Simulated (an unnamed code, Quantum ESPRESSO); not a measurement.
# Ta2NOS MXene, 1 layer: capacitance across a vacuum gap, part 2 of 5

How does the Fermi level of Ta2NOS MXene, 1 layer move as charge is added against a counter-electrode?

Quantum ESPRESSO 7.5; plane-wave DFT, LDA, GBRV ultrasoft pseudopotentials; geometry by the unnamed code with PAW datasets.

So far: The starting structure; Geometry from the unnamed code.

**3. Ground state: charge -0.0259 e**

ESM with bc3 puts vacuum below and a metal electrode at the cell's upper end, z = c/2, which holds the counter charge and sets the zero of potential. tot_charge counts missing electrons, so a negative value adds electrons. The energies and forces that the log prints for charged cells are not used here.

Level of this step: plane-wave DFT, LDA, GBRV ultrasoft pseudopotentials (Quantum ESPRESSO 7.5).

q0.in reads:

```
&control
  prefix = 'q0'
  outdir = './out'
  pseudo_dir = './pseudo'
  calculation = 'scf'
  tprnfor = .true.
/
&system
  ibrav = 0
  nat = 5
  ntyp = 4
  ecutwfc = 40
  ecutrho = 200
  occupations = 'smearing'
  smearing = 'fd'
  degauss = 0.004
  assume_isolated = 'esm'
  esm_bc = 'bc3'
  tot_charge = -0.0259
/
&electrons
  conv_thr = 1e-08
  mixing_beta = 0.4
  electron_maxstep = 120
  mixing_mode = 'local-TF'
/
ATOMIC_SPECIES
  S   32.0600  s_lda_v1.4.uspp.F.UPF
  Ta  180.9479  ta_lda_v1.uspp.F.UPF
  N   14.0070  n_lda_v1.2.uspp.F.UPF
  O   15.9990  o_lda_v1.2.uspp.F.UPF
CELL_PARAMETERS angstrom
  3.21403827019498 0.00000000000000 0.00000000000000
  -1.60701913509749 2.78343879072425 0.00000000000000
  0.00000000000000 0.00000000000000 21.53292593870000
ATOMIC_POSITIONS crystal
  S   0.333333333333 0.666666666667 -0.069944468051
  Ta  0.666666666667 0.333333333333 0.005271825744
  N   0.000000000000 0.000000000000 0.062919118872
  Ta  0.333333333333 0.666666666667 0.114420260635
  O   0.666666666667 0.333333333333 0.162825482257
K_POINTS automatic
  24 24 1 0 0 0
```

On the command line:

```bash
> OMP_NUM_THREADS=1 mpirun -n 4 pw.x -nk 4 -in q0.in > q0.out
```

Output:

```text
Program PWSCF v.7.5 starts
[citation notice left out]

     Parallel version (MPI & OpenMP), running on       4 processor cores
     Number of MPI processes:                 4
     Threads/MPI process:                     1

     MPI processes distributed on     1 nodes
[...]
Current dimensions of program PWSCF are:
     Max number of different atomic species (ntypx) = 10
     Max number of k-points (npk) =  40000
     Max angular momentum in pseudopotentials (lmaxx) =  4
     Message from routine setup:
     using ibrav=0 with symmetry is DISCOURAGED, use correct ibrav instead

     K-points division:     npool     =       4
     Subspace diagonalization in iterative solution of the eigenvalue problem:
     a serial algorithm will be used

     G-vector sticks info
     --------------------
     sticks:   dense  smooth     PW     G-vecs:    dense   smooth      PW
     Sum         511     421    121                62217    44443    7567

     Using Slab Decomposition

     bravais-lattice index     =            0
     lattice parameter (alat)  =       6.0737  a.u.
     unit-cell volume          =    1299.9671 (a.u.)^3
     number of atoms/cell      =            5
     number of atomic types    =            4
     number of electrons       =        43.03
     number of Kohn-Sham states=           26
     kinetic-energy cutoff     =      40.0000  Ry
     charge density cutoff     =     200.0000  Ry
     scf convergence threshold =      1.0E-08
     mixing beta               =       0.4000
     number of iterations used =            8  local-TF  mixing
     Exchange-correlation= SLA  PZ   NOGX NOGC
                           (   1   1   0   0   0   0   0)

     Effective Screening Medium Method
     =================================
     Boundary Conditions: Vacuum-Slab-Metal
     total charge in unit cell        =  -0.0259
     grid points for fit at edges     =        4

     celldm(1)=   6.073652  celldm(2)=   0.000000  celldm(3)=   0.000000
     celldm(4)=   0.000000  celldm(5)=   0.000000  celldm(6)=   0.000000

     crystal axes: (cart. coord. in units of alat)
               a(1) = (   1.000000   0.000000   0.000000 )
               a(2) = (  -0.500000   0.866025   0.000000 )
               a(3) = (   0.000000   0.000000   6.699648 )

     reciprocal axes: (cart. coord. in units 2 pi/alat)
               b(1) = (  1.000000  0.577350 -0.000000 )
               b(2) = (  0.000000  1.154701  0.000000 )
               b(3) = (  0.000000 -0.000000  0.149262 )

     PseudoPot. # 1 for S  read from file:
     ./pseudo/s_lda_v1.4.uspp.F.UPF
     Pseudo is Ultrasoft + core correction, Zval =  6.0
     Generated by new atomic code, or converted to UPF format
     Using radial grid of  907 points,  6 beta functions with:
                l(1) =   0
                l(2) =   0
                l(3) =   1
                l(4) =   1
                l(5) =   2
                l(6) =   2
     Q(r) pseudized with  8 coefficients,  rinner =    1.300   1.300   1.300
                                                       1.300   1.300

     PseudoPot. # 2 for Ta read from file:
     ./pseudo/ta_lda_v1.uspp.F.UPF
     Pseudo is Ultrasoft + core correction, Zval = 13.0
     Generated by new atomic code, or converted to UPF format
     Using radial grid of  921 points,  7 beta functions with:
                l(1) =   0
                l(2) =   0
                l(3) =   1
                l(4) =   1
                l(5) =   2
                l(6) =   2
                l(7) =   3
     Q(r) pseudized with  6 coefficients,  rinner =    1.300   1.300   1.300
                                                       1.300   1.300   1.300
                                                       1.300

     PseudoPot. # 3 for N  read from file:
     ./pseudo/n_lda_v1.2.uspp.F.UPF
     Pseudo is Ultrasoft + core correction, Zval =  5.0
     Generated by new atomic code, or converted to UPF format
     Using radial grid of  729 points,  4 beta functions with:
                l(1) =   0
                l(2) =   0
                l(3) =   1
                l(4) =   1
     Q(r) pseudized with  8 coefficients,  rinner =    0.900   0.900   0.900

     PseudoPot. # 4 for O  read from file:
     ./pseudo/o_lda_v1.2.uspp.F.UPF
     Pseudo is Ultrasoft + core correction, Zval =  6.0
     Generated by new atomic code, or converted to UPF format
     Using radial grid of  737 points,  5 beta functions with:
                l(1) =   0
                l(2) =   0
                l(3) =   1
                l(4) =   1
                l(5) =   2
     Q(r) pseudized with  8 coefficients,  rinner =    0.900   0.900   0.900
                                                       0.900   0.900

     atomic species   valence    mass     pseudopotential
     S                 6.00    32.06000     S ( 1.00)
     Ta               13.00   180.94790     Ta( 1.00)
     N                 5.00    14.00700     N ( 1.00)
     O                 6.00    15.99900     O ( 1.00)

      6 Sym. Ops. (no inversion) found

   Cartesian axes

     site n.     atom                  positions (alat units)
         1        S      tau(   1) = (  -0.0000000   0.5773503  -0.4686033  )
         2        Ta     tau(   2) = (   0.5000000   0.2886751   0.0353194  )
         3        N      tau(   3) = (   0.0000000   0.0000000   0.4215360  )
         4        Ta     tau(   4) = (  -0.0000000   0.5773503   0.7665755  )
         5        O      tau(   5) = (   0.5000000   0.2886751   1.0908735  )

     number of k points=    61  Fermi-Dirac smearing, width (Ry)=  0.0040
                       cart. coord. in units 2pi/alat
        k(    1) = (   0.0000000   0.0000000   0.0000000), wk =   0.0034722
        k(    2) = (   0.0000000   0.0481125   0.0000000), wk =   0.0208333
        k(    3) = (   0.0000000   0.0962250   0.0000000), wk =   0.0208333
        k(    4) = (   0.0000000   0.1443376   0.0000000), wk =   0.0208333
        k(    5) = (   0.0000000   0.1924501   0.0000000), wk =   0.0208333
        k(    6) = (   0.0000000   0.2405626   0.0000000), wk =   0.0208333
        k(    7) = (   0.0000000   0.2886751   0.0000000), wk =   0.0208333
        k(    8) = (   0.0000000   0.3367877   0.0000000), wk =   0.0208333
        k(    9) = (   0.0000000   0.3849002   0.0000000), wk =   0.0208333
        k(   10) = (   0.0000000   0.4330127   0.0000000), wk =   0.0208333
[...]
k(   61) = (   0.3333333   0.5773503   0.0000000), wk =   0.0069444

     Dense  grid:    62217 G-vectors     FFT dimensions: (  27,  27, 192)

[...]
iteration #  8     ecut=    40.00 Ry     beta= 0.40
[...]
negative rho (up, down):  1.909E-01 0.000E+00

[...]
total energy              =    -360.79155865 Ry
     estimated scf accuracy    <       0.10201712 Ry

     iteration #  9     ecut=    40.00 Ry     beta= 0.40
[...]
negative rho (up, down):  1.918E-01 0.000E+00

[...]
total energy              =    -360.79008003 Ry
     estimated scf accuracy    <       0.07322249 Ry

     iteration # 10     ecut=    40.00 Ry     beta= 0.40
[...]
negative rho (up, down):  1.915E-01 0.000E+00

[...]
total energy              =    -360.79012231 Ry
     estimated scf accuracy    <       0.06467290 Ry

     iteration # 11     ecut=    40.00 Ry     beta= 0.40
[...]
negative rho (up, down):  1.914E-01 0.000E+00

[...]
total energy              =    -360.78901459 Ry
     estimated scf accuracy    <       0.05933018 Ry

     iteration # 12     ecut=    40.00 Ry     beta= 0.40
[...]
negative rho (up, down):  1.911E-01 0.000E+00

[...]
total energy              =    -360.78763269 Ry
     estimated scf accuracy    <       0.05404703 Ry

[... 26 further iterations ...]
     iteration # 39     ecut=    40.00 Ry     beta= 0.40
[...]
negative rho (up, down):  1.917E-01 0.000E+00

[...]
total energy              =    -360.78515124 Ry
     estimated scf accuracy    <       0.00001545 Ry

     iteration # 40     ecut=    40.00 Ry     beta= 0.40
[...]
negative rho (up, down):  1.917E-01 0.000E+00

[...]
total energy              =    -360.78516055 Ry
     estimated scf accuracy    <       0.00000211 Ry

     iteration # 41     ecut=    40.00 Ry     beta= 0.40
[...]
negative rho (up, down):  1.917E-01 0.000E+00

[...]
total energy              =    -360.78515706 Ry
     estimated scf accuracy    <       0.00000027 Ry

     iteration # 42     ecut=    40.00 Ry     beta= 0.40
[...]
c_bands:  2 eigenvalues not converged
     c_bands:  1 eigenvalues not converged
[...]
negative rho (up, down):  1.917E-01 0.000E+00

[...]
total energy              =    -360.78516150 Ry
     estimated scf accuracy    <       0.00000151 Ry

     iteration # 43     ecut=    40.00 Ry     beta= 0.40
[...]
negative rho (up, down):  1.917E-01 0.000E+00

[...]
total energy              =    -360.78516385 Ry
     estimated scf accuracy    <       0.00000014 Ry

     iteration # 44     ecut=    40.00 Ry     beta= 0.40
[...]
negative rho (up, down):  1.918E-01 0.000E+00

[...]
total energy              =    -360.78517016 Ry
     estimated scf accuracy    <       0.00000001 Ry

     iteration # 45     ecut=    40.00 Ry     beta= 0.40
[...]
c_bands:  3 eigenvalues not converged
     c_bands:  2 eigenvalues not converged
     c_bands:  3 eigenvalues not converged
     c_bands:  1 eigenvalues not converged
     c_bands:  1 eigenvalues not converged
     c_bands:  1 eigenvalues not converged
[...]
negative rho (up, down):  1.918E-01 0.000E+00

[...]
total energy              =    -360.78517320 Ry
     estimated scf accuracy    <       0.00000094 Ry

     iteration # 46     ecut=    40.00 Ry     beta= 0.40
[...]
c_bands:  5 eigenvalues not converged
     c_bands:  1 eigenvalues not converged
     c_bands:  1 eigenvalues not converged
     c_bands:  1 eigenvalues not converged
[...]
negative rho (up, down):  1.918E-01 0.000E+00

[...]
total energy              =    -360.78518374 Ry
     estimated scf accuracy    <       0.00000003 Ry

     iteration # 47     ecut=    40.00 Ry     beta= 0.40
[...]
negative rho (up, down):  1.918E-01 0.000E+00

[...]
total energy              =    -360.78518211 Ry
     estimated scf accuracy    <       0.00000010 Ry

     iteration # 48     ecut=    40.00 Ry     beta= 0.40
[...]
negative rho (up, down):  1.918E-01 0.000E+00

[...]
End of self-consistent calculation

          k = 0.0000 0.0000 0.0000 (  5469 PWs)   bands (ev):

   -71.5959 -70.7848 -38.2138 -37.9313 -37.9313 -37.2762 -37.1467 -37.1467
   -21.6003 -18.7087 -15.9050 -10.3969  -9.3210  -9.3210  -7.2134  -6.6065
    -6.6065  -5.3259  -3.5781  -3.5781  -3.1052  -3.1052  -2.5185  -0.9922
    -0.5556  -0.5556

          k = 0.0000 0.0481 0.0000 (  5499 PWs)   bands (ev):

   -71.5955 -70.7844 -38.2118 -37.9415 -37.9334 -37.2752 -37.1544 -37.1485
   -21.5834 -18.7053 -15.8946 -10.3716  -9.3250  -9.3024  -7.1725  -6.7189
    -6.6208  -5.2992  -3.7866  -3.6994  -3.0354  -2.9537  -2.4625  -0.9742
    -0.5374  -0.5123

          k = 0.0000 0.0962 0.0000 (  5529 PWs)   bands (ev):

   -71.5942 -70.7832 -38.2053 -37.9706 -37.9395 -37.2725 -37.1763 -37.1536
   -21.5347 -18.6951 -15.8624 -10.2979  -9.3332  -9.2488  -7.1240  -6.9166
    -6.6635  -5.3254  -4.1089  -3.8852  -3.0928  -2.6831  -2.2778  -0.9064
    -0.4714  -0.4117

          k = 0.0000 0.1443 0.0000 (  5515 PWs)   bands (ev):

   -71.5922 -70.7814 -38.1950 -38.0154 -37.9489 -37.2690 -37.2095 -37.1613
   -21.4608 -18.6778 -15.8051 -10.1825  -9.3385  -9.1661  -7.3817  -6.8023
    -6.7321  -5.5459  -4.3547  -4.0335  -3.2866  -2.4098  -2.0439  -0.8160
    -0.3347  -0.2610

          k = 0.0000 0.1925 0.0000 (  5527 PWs)   bands (ev):

   -71.5896 -70.7790 -38.1827 -38.0722 -37.9613 -37.2725 -37.2452 -37.1716
   -21.3717 -18.6521 -15.7194 -10.0402  -9.3409  -9.0650  -7.6901  -6.8176
    -6.5942  -5.9211  -4.5691  -4.1332  -3.5177  -2.1564  -1.8172  -0.7626
    -0.1170  -0.0222

          k = 0.0000 0.2406 0.0000 (  5537 PWs)   bands (ev):

   -71.5865 -70.7762 -38.1757 -38.1298 -37.9755 -37.3114 -37.2517 -37.1834
   -21.2791 -18.6156 -15.6035  -9.9017  -9.3494  -8.9597  -7.9284  -6.9035
    -6.4133  -6.3143  -4.8292  -4.1956  -3.7319  -1.9104  -1.6126  -0.7287
     0.1607   0.2382

[...]
the Fermi energy is    -1.9294 ev

!    total energy              =    -360.78518322 Ry
     estimated scf accuracy    <          2.0E-09 Ry
     smearing contrib. (-TS)   =      -0.00091125 Ry
     internal energy E=F+TS    =    -360.78427197 Ry

     The total energy is F=E-TS. E is the sum of the following terms:
     one-electron contribution =  -23645.78944265 Ry
     hartree contribution      =   11818.39713798 Ry
     xc contribution           =    -105.13250673 Ry
     ewald contribution        =   11571.74053942 Ry

     convergence has been achieved in  48 iterations

     negative rho (up, down):  1.918E-01 0.000E+00

     Forces acting on atoms (cartesian axes, Ry/au):

     atom    1 type  1   force =     0.00000000    0.00000000    0.02367384
     atom    2 type  2   force =     0.00000000    0.00000000    0.01057379
     atom    3 type  3   force =     0.00000000    0.00000000   -0.00023977
     atom    4 type  2   force =     0.00000000    0.00000000   -0.01287729
     atom    5 type  4   force =     0.00000000    0.00000000   -0.02094836

     Total force =     0.035735     Total SCF correction =     0.000167

[...]
=------------------------------------------------------------------------------=
   JOB DONE.
=------------------------------------------------------------------------------=
[...]
```

Read from the output:

- Fermi energy: -1.929 eV
- vacuum line at the lower end of the cell, over the Fermi level: 5.361 eV
- slope of the potential above: -0.5242 eV/Å
- vacuum line at the upper end of the cell, over the Fermi level: 1.929 eV

The potential energy, planar mean oscillates, so the rows of the table below give means over windows of 1 Å about each position, cut where the curve ends. Its maxima inside the range that stand out by 2 % of the span (Å: eV): -0.8: -5.83, 2.5: -8.56, 4.9: 4.82. Its minima: -1.5: -13.6, 1.5: -12.5, 3.4: -10.6.

Electrostatic potential energy of an electron; zero at the Fermi level. Potential energy, planar mean against z; means over each step:

| z (Å) | potential energy, planar mean (eV) |
| --- | --- |
| -10 | 5.36 |
| -9 | 5.36 |
| -8 | 5.36 |
| -7 | 5.36 |
| -6 | 5.36 |
| -5 | 5.36 |
| -4 | 5.33 |
| -3 | 4.70 |
| -2 | -4.95 |
| -1 | -8.78 |
| 0 | -7.78 |
| 1 | -9.78 |
| 2 | -9.58 |
| 3 | -9.41 |
| 4 | -0.751 |
| 5 | 4.73 |
| 6 | 4.42 |
| 7 | 3.90 |
| 8 | 3.38 |
| 9 | 2.85 |
| 10 | 2.33 |

The run needed 48 iterations to bring the estimated error under 1e-08 Ry.

Inside the slab this potential holds the local part of the pseudopotentials, which can be repulsive at the nuclei; only its value in the vacuum has a meaning of its own.

Gauss's law asks for a slope of 180.95 q/A = -0.524 eV/Å in the gap; the run gives -0.524.

**4. SCF with pw.x: charge -0.0129 e**

The charge is stepped; where the run before has converged, its density is the start.

q1.in, as its differences from the input of step 3:

```diff
@@ -1,3 +1,3 @@
 &control
-  prefix = 'q0'
+  prefix = 'q1'
   outdir = './out'
@@ -18,3 +18,3 @@
   esm_bc = 'bc3'
-  tot_charge = -0.0259
+  tot_charge = -0.0129
 /
@@ -25,2 +25,3 @@
   mixing_mode = 'local-TF'
+  startingpot = 'file'
 /
```

On the command line:

```bash
> cp -r out/q0.save out/q1.save
> OMP_NUM_THREADS=1 mpirun -n 4 pw.x -nk 4 -in q1.in > q1.out
```

Output:

```text
[banner, memory and clock lines left out]
Program PWSCF v.7.5 starts
[...]
Message from routine setup:
[...]
number of electrons       =        43.01
     number of Kohn-Sham states=           26
     kinetic-energy cutoff     =      40.0000  Ry
     charge density cutoff     =     200.0000  Ry
[...]
number of k points=    61  Fermi-Dirac smearing, width (Ry)=  0.0040
[...]
Dense  grid:    62217 G-vectors     FFT dimensions: (  27,  27, 192)
[...]
The initial density is read from file :
[...]
negative rho (up, down):  1.917E-01 0.000E+00
     Starting wfcs are   38 randomized atomic wfcs
[...]
negative rho (up, down):  1.917E-01 0.000E+00
[...]
estimated scf accuracy    <       0.04082110 Ry
[...]
negative rho (up, down):  1.918E-01 0.000E+00
[...]
estimated scf accuracy    <       0.01893745 Ry
[...]
negative rho (up, down):  1.919E-01 0.000E+00
[...]
estimated scf accuracy    <       0.00147748 Ry
[...]
negative rho (up, down):  1.918E-01 0.000E+00
[...]
estimated scf accuracy    <       0.00193777 Ry
[...]
negative rho (up, down):  1.916E-01 0.000E+00
[...]
estimated scf accuracy    <       0.00100623 Ry
[...]
negative rho (up, down):  1.915E-01 0.000E+00
[...]
estimated scf accuracy    <       0.00052691 Ry
[...]
negative rho (up, down):  1.915E-01 0.000E+00
[...]
estimated scf accuracy    <       0.00056841 Ry
[...]
negative rho (up, down):  1.914E-01 0.000E+00
[...]
estimated scf accuracy    <       0.00044392 Ry
[...]
negative rho (up, down):  1.914E-01 0.000E+00
[...]
estimated scf accuracy    <       0.00021933 Ry
[...]
negative rho (up, down):  1.914E-01 0.000E+00
[...]
estimated scf accuracy    <       0.00024945 Ry
[...]
negative rho (up, down):  1.915E-01 0.000E+00
[...]
estimated scf accuracy    <       0.00007016 Ry
[...]
negative rho (up, down):  1.915E-01 0.000E+00
[...]
estimated scf accuracy    <       0.00005120 Ry
[...]
negative rho (up, down):  1.917E-01 0.000E+00
[...]
estimated scf accuracy    <       0.00002711 Ry
[...]
negative rho (up, down):  1.917E-01 0.000E+00
[...]
estimated scf accuracy    <       0.00004086 Ry
[...]
negative rho (up, down):  1.917E-01 0.000E+00
[...]
estimated scf accuracy    <       0.00000996 Ry
[...]
negative rho (up, down):  1.917E-01 0.000E+00
[...]
estimated scf accuracy    <       0.00000640 Ry
[...]
negative rho (up, down):  1.917E-01 0.000E+00
[...]
estimated scf accuracy    <       0.00000191 Ry
[...]
negative rho (up, down):  1.918E-01 0.000E+00
[...]
estimated scf accuracy    <       0.00000235 Ry
[...]
negative rho (up, down):  1.918E-01 0.000E+00
[...]
estimated scf accuracy    <       0.00000052 Ry
[...]
negative rho (up, down):  1.918E-01 0.000E+00
[...]
estimated scf accuracy    <       0.00000018 Ry
[...]
negative rho (up, down):  1.918E-01 0.000E+00
[...]
estimated scf accuracy    <       0.00000027 Ry
[...]
negative rho (up, down):  1.918E-01 0.000E+00
[...]
estimated scf accuracy    <       0.00000020 Ry
[...]
negative rho (up, down):  1.918E-01 0.000E+00
[...]
estimated scf accuracy    <       0.00000002 Ry
[...]
negative rho (up, down):  1.918E-01 0.000E+00
[...]
estimated scf accuracy    <       0.00000008 Ry
[...]
negative rho (up, down):  1.918E-01 0.000E+00
[...]
estimated scf accuracy    <       0.00000007 Ry
[...]
negative rho (up, down):  1.918E-01 0.000E+00
[...]
the Fermi energy is    -3.7068 ev
!    total energy              =    -360.78249105 Ry
     estimated scf accuracy    <          5.4E-09 Ry
     smearing contrib. (-TS)   =      -0.00091869 Ry
     internal energy E=F+TS    =    -360.78157236 Ry
[...]
one-electron contribution =  -23640.21400107 Ry
     hartree contribution      =   11812.81456358 Ry
     xc contribution           =    -105.12267430 Ry
     ewald contribution        =   11571.74053942 Ry
     convergence has been achieved in  26 iterations
     negative rho (up, down):  1.918E-01 0.000E+00
[...]
Total force =     0.036412     Total SCF correction =     0.000415
[...]
```

This step gave:

| Property | Result |
| --- | --- |
| Fermi energy | -3.707 eV |
| vacuum line at the lower end of the cell, over the Fermi level | 5.367 eV |
| slope of the potential above | -0.2611 eV/Å |
| vacuum line at the upper end of the cell, over the Fermi level | 3.707 eV |

The electrode's potential over the Fermi level goes from 1.929 to 3.707 eV, the far face's from 5.361 to 5.367 eV.

(Continued in part 3 of 5.)

[Logs are printed without paths, hosts, clocks, repeated set-up lines and the standing remarks that a program may print on its own settings, such as how far it seeks lower states.]

[Hosts, paths, dates, database ids (printed as entryN), source tags and the programs' standing remarks are cut or masked in the printed files.]

[Maps of the electrostatic potential energy from the unnamed code leave out the sawtooth potential of an applied field or a dipole correction, so their vacuum need not be flat; planar profiles and work functions include it.]
